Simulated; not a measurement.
**RbRuF3 (cubic perovskite) (Pm-3m): Hubbard U and Hund's J by constrained RPA**

Aim: U, U′ and J for the Ru d shell of RbRuF3 (cubic perovskite) (Pm-3m).

Calculated with an electronic-structure code; non-magnetic LDA, then constrained RPA, plane waves, PAW.

The structure was built from a prototype and need not be the compound's stable phase.

### 1. Starting point

The structure is cubic, space group Pm-3m (No. 221). Conventional cell: a = 4.113 Å, b = 4.113 Å, c = 4.113 Å, α = 90.00°, β = 90.00°, γ = 90.00°. Nearest to Rb lie 12 F at 2.91 Å. Ru has 6 F at 2.06 Å nearest. F has 2 Ru at 2.06 Å and 4 Rb at 2.91 Å nearest. Farther neighbours and most contacts between anions are not listed.

The structure was relaxed with LDA. The structure type comes from a generator and need not be one that this composition takes. The structure was generated from a model, not taken from a measurement. The runs that relaxed it are not among those shown. The program's search for lower electronic states was switched off, so nothing shows that the state found is the lowest. The default PAW set here is soft_2. Its files were made with PBE.

### 2. LDA bands and orbital weights

This step: DFT, LDA, plane waves, PAW.

File input.yaml:

```yaml
crystal:
  lattice:
    - [0.0, -4.11262159, 0.0]
    - [0.0, 0.0, 4.11262159]
    - [-4.11262159, 0.0, 0.0]
  atoms:
    - { symbol: Rb, position: [0.0, 0.0, 0.0] }
    - { symbol: Ru, position: [0.5, 0.5, 0.5] }
    - { symbol: F, position: [0.5, 0.5, 0.0] }
    - { symbol: F, position: [0.5, 0.0, 0.5] }
    - { symbol: F, position: [0.0, 0.5, 0.5] }
kpoints:
  mp_grid: { grid: [6, 6, 6] }
  band_path:
    path:
      - [[0.0, 0.0, 0.0], [0.0, 0.5, 0.0], [0.5, 0.5, 0.0], [0.0, 0.0, 0.0], [0.5, 0.5, 0.5], [0.0, 0.5, 0.0]]
      - [[0.5, 0.5, 0.5], [0.5, 0.5, 0.0]]
    npoints: 10
hamiltonian:
  xc: lda
scf:
  occupations: { method: gaussian, width: 0.08 }
  n_extra_bands: 19
  max_iter: 150
  lower_state_search: "off"
output:
  eigenvalues: true
  forces: true
  stress: true
  fatbands: true
  write_density: true
  write_potential: true
  elf: true
  volumetric_format: npy
```

Command:

```bash
dft run input.yaml --threads 4 --pin off --max-ram 9216MiB --backend cpu --events-out ev --progress --plain --runs-dir out
```

Numbers of over 12 decimals in the logs are rounded to 6 here.

Output:

```text
scf.n_extra_bands = 19 over 23 filled bands (N_el = 46.0): the run solves 42 bands
Engine: dft, x86_64-unknown-linux-gnu
Pseudopotentials: kind: paw
Pseudopotential: Rb, paw, valence charge 9, recommended cutoff 420 eV (normal), Rb.paw
Pseudopotential: Ru, paw, valence charge 16, recommended cutoff 420 eV (normal), Ru.paw
Pseudopotential: F, paw, valence charge 7, recommended cutoff 420 eV (normal), F.paw
Functional definition: SPW92
  exchange = slater_x
  correlation = pw_c
Crystal: 5 atoms, lattice volume = 69.559 Å³
Basis set: ecut = 420 eV, 1357 PW (Γ)
Bands: 42, of which v1, the nominal top of the filled ones, is band 23 counted from 1 (22 counted from 0)
Symmetry: 48 space group operations
Space group: Pm-3m (ITA 221), of the structure as read, at distance tolerance 4.1e-5 Å
k-points: 20 of 216
Non-local potential: Rb, projectors of the file, l = 0: 3, l = 1: 2, l = 2: 2
Non-local potential: Ru, projectors of the file, l = 0: 3, l = 1: 2, l = 2: 2, l = 3: 1
Non-local potential: F, projectors of the file, l = 0: 2, l = 1: 2, l = 2: 1
PAW form: soft (Blöchl's): semilocal exchange-correlation on the pseudo side does not see the compensation charge
PAW frozen core: Rb, regenerated for the run's functional, and the local potential with it (the file was generated under x = pbe(κ = 0.804, μ = 0.219515), c = pbe(β = 0.066725))
PAW frozen core: Ru, regenerated for the run's functional, and the local potential with it (the file was generated under x = pbe(κ = 0.804, μ = 0.219515), c = pbe(β = 0.066725))
PAW frozen core: F, regenerated for the run's functional, and the local potential with it (the file was generated under x = pbe(κ = 0.804, μ = 0.219515), c = pbe(β = 0.066725))
PAW one-centre angular grid: Rb, 110 points (default); XC on 64 Gauss nodes
PAW one-centre angular grid: Ru, 590 points (default); XC on 64 Gauss nodes
PAW one-centre angular grid: F, 110 points (default); XC on 64 Gauss nodes
Initial density: superposition of atomic densities (neutral atoms: chi_scale 0, normalization atom), corrected by the library's trained network
Initial wavefunctions: pseudopotential atomic-orbital guess
Functional: x = slater, c = lda
SCF iter   1: F=—  HF=-11310.419765 eV  |F-HF|=—  |Δ(HF+E_count)|=         —  Δρ=1.84e-2  dr2=1.59e-1  ethr=1.77e-3  ⟨swp⟩=6.0  Hψ=3916  notcnv=0  defer=141
preconditioner: auto → LDOS  [insulator: Δε(μ)=0.080 eV  Ē_g=21.043 eV  σ=0.080 eV  W_gap=0.51  n_scr=18 (ndim 8)  ℏωp=27.4 eV  f_vac=0.043  D(μ)=5.38/eV (n_scr^D=56)  ε∞_Penn≈2.7  β→1.0]
SCF iter   2: F=—  HF=-11310.384118 eV  |F-HF|=—  |Δ(HF+E_count)|=   3.56e-2  Δρ=1.06e-2  dr2=3.96e-2  ethr=3.45e-4  ⟨swp⟩=2.0  Hψ=1507  notcnv=0  defer=230
SCF iter   3: F=—  HF=-11310.371470 eV  |F-HF|=—  |Δ(HF+E_count)|=   1.26e-2  Δρ=2.14e-3  dr2=2.47e-3  ethr=8.60e-5  ⟨swp⟩=2.0  Hψ=1191  notcnv=0  defer=230
SCF iter   4: F=—  HF=-11310.370962 eV  |F-HF|=—  |Δ(HF+E_count)|=   5.08e-4  Δρ=8.26e-4  dr2=5.70e-4  ethr=5.37e-6  ⟨swp⟩=2.2  Hψ=973  notcnv=0  defer=229
SCF iter   5: F=—  HF=-11310.370838 eV  |F-HF|=—  |Δ(HF+E_count)|=   1.24e-4  Δρ=3.64e-4  dr2=1.09e-4  ethr=1.24e-6  ⟨swp⟩=1.9  Hψ=671  notcnv=0  defer=229
SCF iter   6: F=—  HF=-11310.370806 eV  |F-HF|=—  |Δ(HF+E_count)|=   3.19e-5  Δρ=8.53e-5  dr2=3.96e-6  ethr=2.38e-7  ⟨swp⟩=2.1  Hψ=928  notcnv=0  defer=229
SCF iter   7: F=—  HF=-11310.370807 eV  |F-HF|=—  |Δ(HF+E_count)|=   2.57e-7  Δρ=1.48e-5  dr2=1.30e-7  ethr=8.60e-9  ⟨swp⟩=2.0  Hψ=957  notcnv=0  defer=229
SCF iter   8: F=-11310.370807 eV  HF=-11310.370807 eV  |F-HF|=8.73e-10  |Δ(HF+E_count)|=   1.85e-8  Δρ=1.82e-6  dr2=1.26e-9  ethr=2.17e-10  ⟨swp⟩=15.8  Hψ=6163  notcnv=0
SCF 1 converged in 8 iterations: F = -11310.370807 eV  dr2 = 1.26e-9
  greatest PAW one-centre occupation: 0.999 electrons in one spin orbital (limit 2), on the Ru atom at site 1 (counted from 0), in its partial waves of l = 0
NSCF: frozen V_eff on 62 k-points
SCF converged after 8 iterations
Free energy (F): -11310.370807 eV
Harris-Foulkes:  -11310.370807 eV  (|F-HF|=8.73e-10)
Internal energy: -11310.353936 eV  (E = F + TS)
E sigma→0 (E₀):  -11310.362371 eV
Entropy (-TS):   -0.016871 eV (-3.374 meV/atom)
Fermi energy:    10.140976 eV
--- Per-component energies (eV) ---
  E_band       = -334.529833
  E_kinetic    = 1325.541554
  E_local      = -4345.009220  (includes V_loc(G=0)·N_el)
  E_nonlocal   = 760.816894
  E_hartree    = 1534.151012
  E_xc         = -550.645978
  E_vxc        = -675.682493  (∫ρ·V_xc dr)
  E_paw        = -6429.798597  (= ΣΔE_a)
  E_vpaw       = -468.502662  (= ΣTr[D̂ρ^β])
  E_aug_tail   = 0.006123  (compensation charges beyond the density's cutoff)
  E_ewald      = -3606.598424
  E_core_change = 1.182699  (= ΣΔE_core)
  E_smearing   = -0.016871  (= −TS)
  E_closure    = -0.000000  (closes the sum)
  Σ components = -11310.370807   (vs F -11310.370807, Δ=0.00e0)
--- Forces (eV/Å), atoms counted from 1 ---
  atom   1  Rb    -0.00000000    -0.00000000     0.00000000
  atom   2  Ru    -0.00000000    -0.00000000     0.00000000
  atom   3  F     -0.00000000    -0.00000000     0.00000000
  atom   4  F     -0.00000000     0.00000000    -0.00000000
  atom   5  F     -0.00000000    -0.00000000    -0.00000000
  max |Σ_I F_I| component: 1.26e-28 eV/Å
--- Stress (GPa, compression-positive) ---
        0.097801      -0.000000       0.000000
       -0.000000       0.097801      -0.000000
        0.000000       0.000000       0.097801
  P = ⅓ Tr σ = 0.0978 GPa (0.978 kbar)
--- Band table (eV; the first three rows and the last of 20) ---
  k-point 0: bands = [... 19 lower, 4.3063, 8.5104, 8.5104, 8.5104, 9.8344, 9.8344, 11.9838, 14.6296, ... 15 higher]
  k-point 1: bands = [... 19 lower, 4.2190, 8.5276, 8.7917, 8.7917, 9.8420, 10.3799, 12.5066, 14.8632, ... 15 higher]
  k-point 2: bands = [... 19 lower, 4.0701, 8.5626, 9.3329, 9.3329, 9.8558, 11.1724, 13.7711, 15.3652, ... 15 higher]
  k-point 19: bands = [... 19 lower, 4.6087, 10.2871, 10.2871, 10.2871, 13.1924, 13.1924, 15.0626, 15.0626, ... 15 higher]
```

The job ended after 1.8 s (4 threads of Intel Xeon 6975P-C (Granite Rapids), shared host; peak memory 0.45 GiB).

This step gave:

```
pressure : 0.09780 GPa
```

The electronic bands at the labelled points (eV, zero at the Fermi level):

```tsv
point	band 20	band 21	band 22	band 23	band 24	band 25	band 26	band 27
Γ	-5.83	-1.63	-1.63	-1.63	-0.31	-0.31	1.84	4.49
halfway	-6.00	-1.60	-1.08	-1.08	-0.29	0.67	2.95	4.97
X	-6.14	-1.56	-0.54	-0.54	-0.28	1.34	4.49	5.50
halfway	-5.77	-1.04	-0.54	-0.23	0.25	2.13	5.28	5.59
M	-5.55	-0.54	-0.54	0.12	0.40	3.05	5.39	6.27
halfway	-5.83	-1.07	-1.05	-0.67	0.16	1.40	3.77	5.45
Γ	-5.83	-1.63	-1.63	-1.63	-0.31	-0.31	1.84	4.49
halfway	-5.83	-0.67	-0.65	-0.65	1.39	1.39	4.26	6.09
R	-5.53	0.15	0.15	0.15	3.05	3.05	4.92	4.92
halfway	-5.75	-0.65	-0.24	-0.21	1.38	2.32	5.53	5.60
X	-6.14	-1.56	-0.54	-0.54	-0.28	1.34	4.49	5.50
jump to R	-5.53	0.15	0.15	0.15	3.05	3.05	4.92	4.92
halfway	-5.54	-0.22	-0.22	0.14	1.78	3.05	5.19	5.91
M	-5.55	-0.54	-0.54	0.12	0.40	3.05	5.39	6.27
```

Of the projections kept (Ru 4d, F 2p), the largest for each band there; the rest of the weight can lie on other orbitals:

```tsv
point	band 20	band 21	band 22	band 23	band 24	band 25	band 26	band 27
Γ	F 2p 0.95	Ru 4d 0.99	Ru 4d 0.99	Ru 4d 0.99	Ru 4d 0.91	Ru 4d 0.91	-	-
X	F 2p 0.99	Ru 4d 1.00	Ru 4d 0.86	Ru 4d 0.86	Ru 4d 0.91	Ru 4d 0.70	F 2p 0.09	F 2p 0.01
M	F 2p 1.00	Ru 4d 0.85	Ru 4d 0.85	Ru 4d 0.80	Ru 4d 0.81	Ru 4d 0.69	F 2p 0.10	F 2p 0.02
Γ	F 2p 0.95	Ru 4d 0.99	Ru 4d 0.99	Ru 4d 0.99	Ru 4d 0.91	Ru 4d 0.91	-	-
R	F 2p 1.00	Ru 4d 0.80	Ru 4d 0.80	Ru 4d 0.80	Ru 4d 0.69	Ru 4d 0.69	-	-
X	F 2p 0.99	Ru 4d 1.00	Ru 4d 0.86	Ru 4d 0.86	Ru 4d 0.91	Ru 4d 0.70	F 2p 0.09	F 2p 0.01
```

Electrostatic potential energy in the ac plane at fractional y = 0.500, with atoms of Ru and F within 0.2 Å of it. With pseudopotentials it is smooth inside the atoms' cores, unlike the true potential.

Ten even steps from '0' (-81 eV) to '9' (13 eV), each cell a mean:
```
99999754589999
99999966799999
99999999999999
99999987899999
78998633479998
56897400148975
44786200037964
45896200038965
77998622469997
99999866789999
99999998999999
99999987899999
99999754689999
99999744579999
```
Columns run along a (4.1 Å; values clipped at the 3rd and 97th percentile), rows up along c (4.1 Å). Atoms in or near the plane, at fractional coordinates: Ru at (0.50, 0.50), F at (0.50, 0.00), F at (0.00, 0.50).

Valence density in the ac plane at fractional y = 0.500, with atoms of Ru and F within 0.2 Å of it. It is the smooth field of the valence electrons, not physical close to the nuclei.

Values in e/Å³, 14 rows by 14 columns, each cell a mean:
```
 0  0  0  0  1  2  7  9  5  1  0  0  0  0
 0  0  0  0  0  1  2  3  2  1  0  0  0  0
 0  0  0  0  0  0  1  1  1  0  0  0  0  0
 0  0  0  0  0  0  1  1  1  0  0  0  0  0
 2  1  0  0  1  2  3  3  3  1  0  0  1  1
 7  4  1  0  1  4  7  8  6  3  1  1  2  5
12  7  2  1  1  5  9 10  8  3  1  1  3  9
 9  5  1  1  1  4  9  9  7  3  1  1  2  7
 3  2  1  0  1  2  4  5  4  2  0  0  1  2
 1  0  0  0  0  1  1  1  1  1  0  0  0  1
 0  0  0  0  0  0  1  1  0  0  0  0  0  0
 0  0  0  0  0  1  1  2  1  0  0  0  0  0
 0  0  0  0  0  2  5  7  4  1  0  0  0  0
 0  0  0  0  1  3  9 12  7  2  0  0  0  0
```
Columns run along a (4.1 Å), rows up along c (4.1 Å). Atoms in or near the plane, at fractional coordinates: Ru at (0.50, 0.50), F at (0.50, 0.00), F at (0.00, 0.50).

### 3. Constrained RPA: Ru d, bands v3 to c2, 4×4×4 mesh, medium accuracy

Constrained RPA screens the interaction with every transition except those inside the target bands, which a later many-body model would treat itself.

This step: constrained RPA on LDA, plane waves, PAW.

input.yaml, the sections that differ from step 2:

```yaml
kpoints:
  mp_grid: { grid: [6, 6, 6] }
output:
  crpa:
    kmesh: [4, 4, 4]
    target_bands: [v3, c2]
    projections: [{ species: Ru, l: d, shell: 4 }]
  local_orbitals:
    kmesh: [8, 8, 8]
    orbitals: [{ species: Ru, l: d, shell: 4 }]
    window: { bands: [v3, c2] }
    seedname: lo
# crystal, hamiltonian, scf: as in step 2
```

Output:

```text
[...]
Crystal: 5 atoms, lattice volume = 69.559 Å³
Basis set: ecut = 420 eV, 1357 PW (Γ)
Bands: 42, of which v1, the nominal top of the filled ones, is band 23 counted from 1 (22 counted from 0)
Symmetry: 48 space group operations
[...]
k-points: 20 of 216
[...]
SCF iter   1: F=—  HF=-11310.419762 eV  |F-HF|=—  |Δ(HF+E_count)|=         —  Δρ=1.84e-2  dr2=1.59e-1  ethr=1.77e-3  ⟨swp⟩=6.0  Hψ=3916  notcnv=0  defer=141
[...]
SCF iter   8: F=-11310.370807 eV  HF=-11310.370807 eV  |F-HF|=8.93e-10  |Δ(HF+E_count)|=   1.85e-8  Δρ=1.83e-6  dr2=1.30e-9  ethr=2.17e-10  ⟨swp⟩=9.8  Hψ=3796  notcnv=0
SCF 1 converged in 8 iterations: F = -11310.370807 eV  dr2 = 1.30e-9
[...]
NSCF: frozen V_eff on 38 k-points
[...]
cRPA screening: q 1/64
cRPA screening: q 2/64
cRPA screening: q 8/64 (q-point 3)
cRPA screening: q 11/64 (q-point 6)
cRPA screening: q 23/64 (q-point 7)
cRPA screening: q 35/64 (q-point 11)
cRPA screening: q 38/64 (q-point 22)
cRPA screening: q 46/64 (q-point 23)
cRPA screening: q 58/64 (q-point 27)
cRPA screening: q 64/64 (q-point 43)
SCF converged after 8 iterations
Free energy (F): -11310.370807 eV
[...]
Internal energy: -11310.353936 eV  (E = F + TS)
E sigma→0 (E₀):  -11310.362371 eV
Entropy (-TS):   -0.016871 eV (-3.374 meV/atom)
Fermi energy:    10.140976 eV
[...]
--- Band table (eV; the first three rows and the last of 20) ---
  k-point 0: bands = [... 19 lower, 4.3063, 8.5104, 8.5104, 8.5104, 9.8344, 9.8344, 11.9838, 14.6296, ... 15 higher]
  k-point 1: bands = [... 19 lower, 4.2190, 8.5276, 8.7917, 8.7917, 9.8420, 10.3799, 12.5066, 14.8632, ... 15 higher]
  k-point 2: bands = [... 19 lower, 4.0701, 8.5625, 9.3329, 9.3329, 9.8558, 11.1724, 13.7711, 15.3652, ... 15 higher]
  k-point 19: bands = [... 19 lower, 4.6087, 10.2871, 10.2871, 10.2871, 13.1924, 13.1924, 15.0626, 15.0626, ... 15 higher]
--- cRPA (band scheme, projected local orbitals): target bands 21..25 (1-based), 5 Wannier function(s), 4×4×4 mesh, 50 bands' worth read of 55 solved, ecut_chi 136.0 eV, v(q+G=0) probe_charge, pair densities all_electron ---
  bands read: the sum over 50 bands ends inside a degenerate multiplet in 15 slots, whose members it reads at an even weight; the widest, k=42: bands 49 to 51 (counted from 1) at 2/3 each
  χ-basis size per q: N_G = 236..280
  window electrons = 6.0000, filled by tetrahedron_uncorrected; constrained ε̄⁻¹(q = 0, 0) head = 0.346432; min gauge Gram eig = 0.6898
  Kanamori averages over each shell's own Wannier functions (sites counted from 0, functions from 1):
    Site 1, 4D, 5 of 5 d orbitals (Wannier functions 1, 2, 3, 4, 5; wannier90's mr 1, 2, 3, 4, 5):
      screened: U = 5.3096 eV, U' = 4.4998 eV, J = 0.3949 eV
      screened d-shell averages: U_bar = F0 = 4.6618 eV, J_bar = 0.5569 eV
      screened, to within: U = 1.1e-2 eV, U' = 1.1e-2 eV, J = 7.8e-4 eV
      screened d-shell averages, to within: U_bar = 9.5e-3 eV, J_bar = 1.2e-3 eV
      bare: V = 14.5537 eV, V' = 13.4575 eV, J = 0.5190 eV
      bare d-shell averages: V_bar = F0 = 13.6767 eV, J_bar = 0.7383 eV
  Hermiticity witness max|P − P†| over intra, direct and exchange elements: 8.88e-15 eV (screened), 1.78e-15 eV (bare)
  Reality witness max|Im| over intra, direct and exchange elements: 3.62e-18 eV (screened), 1.05e-17 eV (bare)
```

It took 40 s on 4 threads; peak memory 0.66 GiB.

This step gave:

```
U                                                 : 5.310 eV
U prime (inter-orbital)                           : 4.500 eV
J                                                 : 0.3949 eV
bare V                                            : 14.55 eV
bare J                                            : 0.5190 eV
stated bound on U                                 : 0.01093 eV
U over bare V                                     : 0.3648
electrons in the window                           : 6.000
head of the constrained inverse dielectric matrix : 0.3464
least eigenvalue of the projection's overlap      : 0.6898
target functions                                  : 5
bands in the sums                                 : 50
r.m.s. miss of the model bands                    : 9.55e-5 eV
width of the target bands                         : 4.682 eV
weight of the projected orbitals in the window    : 0.8387
```

On the Ru d shell, screening brings the on-site interaction from 14.6 eV down to U = 5.31 eV.

Kanamori averages over each shell's functions. Crpa shells, by row:

```tsv
site	element	shell	orbitals	U (eV)	U' (eV)	J (eV)	bare V (eV)	bare V' (eV)	bare J (eV)	bound on U (eV)
2	Ru	4D	5	5.31	4.5	0.3949	14.55	13.46	0.519	0.01093
```

Density-density elements U_iijj, eV. U matrix, by row:

```tsv
orbital	Ru2 dz2	Ru2 dxz	Ru2 dyz	Ru2 dx2-y2	Ru2 dxy
Ru2 dz2	5.211	4.625	4.625	4.271	4.336
Ru2 dxz	4.625	5.375	4.519	4.432	4.519
Ru2 dyz	4.625	4.519	5.375	4.432	4.519
Ru2 dx2-y2	4.271	4.432	4.432	5.211	4.721
Ru2 dxy	4.336	4.519	4.519	4.721	5.375
```

Exchange elements U_ijji, eV. J matrix, by row:

```tsv
orbital	Ru2 dz2	Ru2 dxz	Ru2 dyz	Ru2 dx2-y2	Ru2 dxy
Ru2 dz2	-	0.322	0.322	0.47	0.462
Ru2 dxz	0.322	-	0.422	0.415	0.422
Ru2 dyz	0.322	0.422	-	0.415	0.422
Ru2 dx2-y2	0.47	0.415	0.415	-	0.276
Ru2 dxy	0.462	0.422	0.422	0.276	-
```

Projected local orbitals of the target window. Electronic bands along the path, in eV, zero at the Fermi level; # counts the bands kept:

```tsv
point	#1	#2	#3	#4	#5
Γ	-1.63	-1.63	-1.63	-0.31	-0.31
halfway	-1.60	-1.08	-1.08	-0.29	0.67
X	-1.56	-0.54	-0.54	-0.28	1.34
halfway	-1.04	-0.54	-0.23	0.25	2.13
M	-0.54	-0.54	0.12	0.40	3.05
halfway	-1.07	-1.05	-0.67	0.16	1.40
Γ	-1.63	-1.63	-1.63	-0.31	-0.31
halfway	-0.67	-0.65	-0.65	1.39	1.39
R	0.15	0.15	0.15	3.05	3.05
halfway	-0.65	-0.24	-0.21	1.38	2.32
X	-1.56	-0.54	-0.54	-0.28	1.34
jump to R	0.15	0.15	0.15	3.05	3.05
halfway	-0.22	-0.22	0.14	1.78	3.05
M	-0.54	-0.54	0.12	0.40	3.05
```

The same for Kohn-Sham, solved directly:

```tsv
point	#1	#2	#3	#4	#5
Γ	-1.63	-1.63	-1.63	-0.31	-0.31
X	-1.56	-0.54	-0.54	-0.28	1.34
M	-0.54	-0.54	0.12	0.40	3.05
Γ	-1.63	-1.63	-1.63	-0.31	-0.31
R	0.15	0.15	0.15	3.05	3.05
X	-1.56	-0.54	-0.54	-0.28	1.34
R	0.15	0.15	0.15	3.05	3.05
M	-0.54	-0.54	0.12	0.40	3.05
```

The first set of electronic bands as a text plot (rows in eV):

```
    3.0 |             ***                    *****        *******
    2.8 |            *   *                  *    **
    2.6 |                                          *       *
    2.4 |           *     *                *      * *
    2.2 |                                                   *
    2.0 |                  **            **          *
    1.8 |          *                               *  *      *
    1.6 |         *                                    *
    1.4 |      ***           *          *           *   **
    1.2 |
    1.0 |     *                                               *
    0.8 |    *                *        *             *
    0.6 |   *                                                  *
    0.4 |            ******    *     **               *         *
    0.2 |  *       **      ***                ***         *******
    0.0 |         *  *****    * *   *       **  ***    *   *
   -0.2 |**      *  *     *    *** *       *      ***   *   **
   -0.4 |******** **       **    **      **        * **  *    *
   -0.6 |      ***********              *           *  ***     **
   -0.8 |     *      *    *  *          *
   -0.9 |    *      *      ** *        *             *
   -1.1 |   *      *         ***     **               *
   -1.3 |  *      *            **   *                  *
   -1.5 |*********              ****                    **
         Γ      X      M          Γ            R        X|R     M
```

Onsite levels, by row:

```tsv
orbital	level less Fermi level (eV)
Ru2 dz2	1.283
Ru2 dxz	-0.6432
Ru2 dyz	-0.6432
Ru2 dx2-y2	1.283
Ru2 dxy	-0.6432
```

Largest distinct elements between sites. Hoppings, by row:

```tsv
from	to	cell	distance (Å)	t (eV)
Ru2 dz2	Ru2 dz2	0 1 0	4.113	-0.544
Ru2 dx2-y2	Ru2 dx2-y2	-1 0 0	4.113	-0.4101
Ru2 dx2-y2	Ru2 dz2	1 0 0	4.113	-0.232
Ru2 dxz	Ru2 dxz	0 -1 0	4.113	-0.2122
Ru2 dz2	Ru2 dz2	0 0 -1	4.113	-0.1422
Ru2 dx2-y2	Ru2 dx2-y2	1 0 -1	5.816	0.0485
Ru2 dz2	Ru2 dz2	0 2 0	8.225	-0.0343
Ru2 dz2	Ru2 dz2	1 -1 0	5.816	0.0317
Ru2 dx2-y2	Ru2 dz2	1 -1 0	5.816	0.0291
Ru2 dx2-y2	Ru2 dx2-y2	0 0 -2	8.225	-0.0256
Ru2 dyz	Ru2 dyz	1 -1 0	5.816	-0.0233
Ru2 dz2	Ru2 dz2	1 0 -1	5.816	-0.0186
```

[end of part 1 of 2]

[Paths, hosts, dates, memory and timing lines, banners, echoed tables and standing remarks are left out of the program output.]

[Logs are printed without paths, hosts, clocks, repeated set-up lines and the standing remarks that a program may print on its own settings, such as how far it seeks lower states.]

[Runs of the session that timed out or met a known fault of the program may be left out.]

[Hosts, paths, dates, database ids (printed as entryN), source tags and the programs' standing remarks are cut or masked in the printed files.]
